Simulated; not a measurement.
# The (110) face of zinc-blende AlP (22-atom slab): surface electronic structure, part 3 of 3

Aim: the bands that angle-resolved photoemission would see on the (110) face of zinc-blende AlP (22-atom slab), and the vacuum level.

DFT, PBEsol, plane-wave PAW, scalar-relativistic; PAW set soft_1.

So far, gap on the k-mesh (eV): step 2 (relaxation) 1.06.

## (3) Bands by layer (continued)

The planar mean, electrostatic potential oscillates, so the rows of the table below give means over windows of 1.94 Å about each position, cut where the curve ends. Its maxima inside the range that stand out by 2 % of the span (Å: eV): 7.8: -0.589, 10.0: 0.660, 12.0: 0.442, 13.9: 0.404, 15.8: 0.407, 17.8: 0.407, 19.7: 0.404, 21.7: 0.442, 23.6: 0.660, 25.8: -0.589. Its minima: 7.0: -3.77, 9.1: -4.63, 10.9: -4.20, 13.0: -4.25, 14.9: -4.25, 16.9: -4.25, 18.7: -4.25, 20.6: -4.25, 22.7: -4.20, 24.5: -4.63, 26.6: -3.77.

From the valence-band maximum. Table of planar mean, electrostatic potential by z; means over each step:

z (Å), planar mean, electrostatic potential (eV) and a bar from the least value:
```
     0.97       5.72 ##############################
     2.91       5.72 ##############################
     4.85       5.54 #############################
     6.79      -0.54 ########
     8.73      -3.00 
    10.67      -2.24 ###
    12.61      -2.34 ##
    14.55      -2.37 ##
    16.49      -2.37 ##
    18.43      -2.37 ##
    20.37      -2.36 ##
    22.31      -2.29 ##
    24.25      -2.60 #
    26.19      -1.96 ####
    28.13       4.66 ##########################
    30.07       5.72 ##############################
    32.01       5.72 ##############################
```

Shapes are the site's partial DOS without matrix elements, which overweights lines from ligand s bands. Intensity against emission energy less the core level's binding energy, zero at the valence-band maximum; read off at these points; 7 of 10 lines; values in % of the unpolarised maximum:

| emission energy less the core level's binding energy (eV) | P K-beta | P K-beta, E along x | P K-beta, E along y | P K-beta, E along z | P L2,3 | Al K-beta | Al K-beta, E along x |
| --- | --- | --- | --- | --- | --- | --- | --- |
| -13.0 | 0.467 | 0.471 | 0.465 | 0.466 | 1.16 | 2.13 | 2.22 |
| -12.0 | 0.707 | 0.708 | 0.698 | 0.715 | 4.00 | 5.25 | 5.42 |
| -11.0 | 1.53 | 1.52 | 1.49 | 1.58 | 25.8 | 21.1 | 21.8 |
| -10.0 | 2.64 | 2.59 | 2.58 | 2.74 | 78.2 | 55.9 | 57.9 |
| -9.0 | 2.29 | 2.21 | 2.20 | 2.46 | 71.0 | 49.7 | 53.9 |
| -8.0 | 2.07 | 2.11 | 2.06 | 2.03 | 6.62 | 10.5 | 12.0 |
| -7.0 | 3.54 | 3.70 | 3.62 | 3.30 | 1.70 | 4.89 | 5.23 |
| -6.0 | 12.0 | 12.8 | 12.6 | 10.6 | 1.27 | 8.74 | 9.45 |
| -5.0 | 46.3 | 49.2 | 47.9 | 41.9 | 7.01 | 28.8 | 29.0 |
| -4.7 | 49.0 | 52.6 | 49.6 | 44.9 | 8.72 | 30.3 | 29.8 |
| -4.0 | 40.9 | 43.7 | 39.7 | 39.2 | 8.11 | 30.4 | 29.7 |
| -3.0 | 60.0 | 62.0 | 59.3 | 58.7 | 6.77 | 67.3 | 67.4 |
| -2.0 | 89.3 | 91.2 | 86.3 | 90.3 | 4.94 | 98.1 | 97.0 |
| -1.4 | 99.8 | 99.3 | 98.1 | 102 | 3.83 | 95.6 | 95.9 |
| -1.3 | 99.9 | 98.6 | 98.8 | 102 | 3.69 | 92.6 | 93.4 |
| -1.2 | 99.3 | 97.1 | 98.9 | 102 | 3.57 | 89.0 | 90.3 |
| -1.0 | 96.1 | 91.7 | 97.1 | 99.6 | 3.43 | 79.4 | 82.2 |
| 0.0 | 42.6 | 33.8 | 45.3 | 48.7 | 1.82 | 21.7 | 26.2 |
| 1.0 | 7.41 | 6.49 | 7.68 | 8.07 | 0.140 | 4.18 | 4.59 |

Sums over each group's atoms; left-over states aren't shared out by site. Site centres, by row:

| group | element | shell | occupied states | centre of occupied part (eV) | centre up to the window's top (eV) |
| --- | --- | --- | --- | --- | --- |
| layer 1 | Al | 3s | 0.9056 | -5.421 | -1.947 |
| layer 1 | Al | 3p | 1.556 | -4.341 | -0.6106 |
| layer 1 | P | 3s | 1.479 | -7.922 | -6.577 |
| layer 1 | P | 3p | 3.904 | -1.8 | -0.9344 |
| layer 2 | Al | 3s | 0.8296 | -5.947 | -2.219 |
| layer 2 | Al | 3p | 1.789 | -4.596 | -1.658 |
| layer 2 | P | 3s | 1.342 | -9.028 | -6.791 |
| layer 2 | P | 3p | 4.013 | -2.596 | -1.953 |
| layer 3 | Al | 3s | 0.8404 | -5.943 | -2.305 |
| layer 3 | Al | 3p | 1.766 | -4.632 | -1.629 |
| layer 3 | P | 3s | 1.347 | -8.921 | -6.561 |
| layer 3 | P | 3p | 4.008 | -2.479 | -1.824 |
| middle | Al | 3s | 0.8378 | -5.997 | -2.379 |
| middle | Al | 3p | 1.757 | -4.655 | -1.556 |
| middle | P | 3s | 1.332 | -9.06 | -6.639 |
| middle | P | 3p | 4.017 | -2.558 | -1.906 |
| other layers | Al | 3s | 5.929 | -5.887 | -2.255 |
| other layers | Al | 3p | 12.14 | -4.596 | -1.401 |
| other layers | P | 3s | 9.496 | -8.86 | -6.682 |
| other layers | P | 3p | 27.99 | -2.448 | -1.76 |

The spectra weight each projected shell by its atomic cross section (Dirac–Hartree–Slater) and angular factor, for unpolarised light with the analyser at 60° from the beam. Broadening, on top of any smearing of the DOS itself: a Gaussian of 0.35 eV and a Lorentzian of 0.2 eV plus 0.03 times the binding energy (full widths), Fermi edge at 300 K. Each atom is damped by exp[−depth/(λ cos θ)], θ = 60° from the normal, λ from the universal curve. Curves are cut 10 eV under the photon energy, above any shell that the free atom's threshold puts out of reach, or at the lower edge of the window: 11.2 eV at 21.2 eV, 13.3 eV at 100 eV, 13.3 eV at 1486.7 eV, 13.3 eV at 2150 eV and 13.3 eV at 5950 eV. Dipole terms alone, which is rough above 3 keV; no background, satellites or final-state effects.

Share of each shell in the spectrum's area (%), by photon energy:

| shell | 21.2 eV | 100 eV | 1486.7 eV | 2150 eV | 5950 eV |
| --- | --- | --- | --- | --- | --- |
| Al 3s | 6.9 | 7.2 | 14.9 | 16.1 | 17.9 |
| Al 3p | 5.5 | 10.1 | 3.2 | 2.5 | 1.0 |
| P 3s | 5.4 | 21.5 | 51.6 | 57.4 | 69.9 |
| P 3p | 82.2 | 61.1 | 30.2 | 24.0 | 11.2 |

Regions along c: top from 23.6 to 30.7 Å, middle from 13.8 to 19.8 Å.

The largest force component on a free atom is 0.002 eV/Å, so the atoms are at rest for these settings too.

## (4) What came out

```yaml
ionisation_potential: 5.72 eV
electron_affinity_kohn_sham: 4.66 eV
```

What this shows: The valence top of the (110) face of zinc-blende AlP (22-atom slab) lies 5.72 eV below the vacuum and the lowest empty level 4.66 eV. Only the strongest levels a point were stored, too few to count surface states. At 21.2 eV the valence spectrum has its highest listed peaks within 10.8 eV at 0.5 eV (P 3p), 1.2 eV (P 3p) and 4.8 eV (P 3p). At 1486.7 eV the valence spectrum has its highest listed peaks within 12.9 eV at 1.3 eV (P 3p), 4.9 eV (mixed, Al 3s leading) and 9.5 eV (P 3s). The shell named is the one with most of the intensity, cross sections included, not always the one with most states there. In the main run, from 1486.7 eV towards hard X-rays the P 3s share grows by 18 points, as its cross section falls more slowly with photon energy than those of the shells it gains on. The affinity uses the Kohn–Sham gap, which is too small, so the true affinity is lower and the true ionisation potential usually higher.

Measured cost of the runs behind these results (PBEsol, AlP, 22 atoms, cutoff 420 eV), all on 4 threads of Intel Xeon at 2.50GHz (Skylake/Cascade Lake), shared host:

| run | k-mesh | wall time |
| --- | --- | --- |
| relaxation of atoms | 6×4×1 | 2 min |
| SCF, states at listed k-points and DOS | 8×6×1 | 2.6 min |

[Logs are printed without paths, hosts, clocks, repeated set-up lines and the standing remarks that a program may print on its own settings, such as how far it seeks lower states.]

[Hosts, paths, dates, database ids (printed as entryN), source tags and the programs' standing remarks are cut or masked in the printed files.]

[Maps of the electrostatic potential energy from the program leave out the sawtooth potential of an applied field or a dipole correction, so their vacuum need not be flat; work functions include it.]
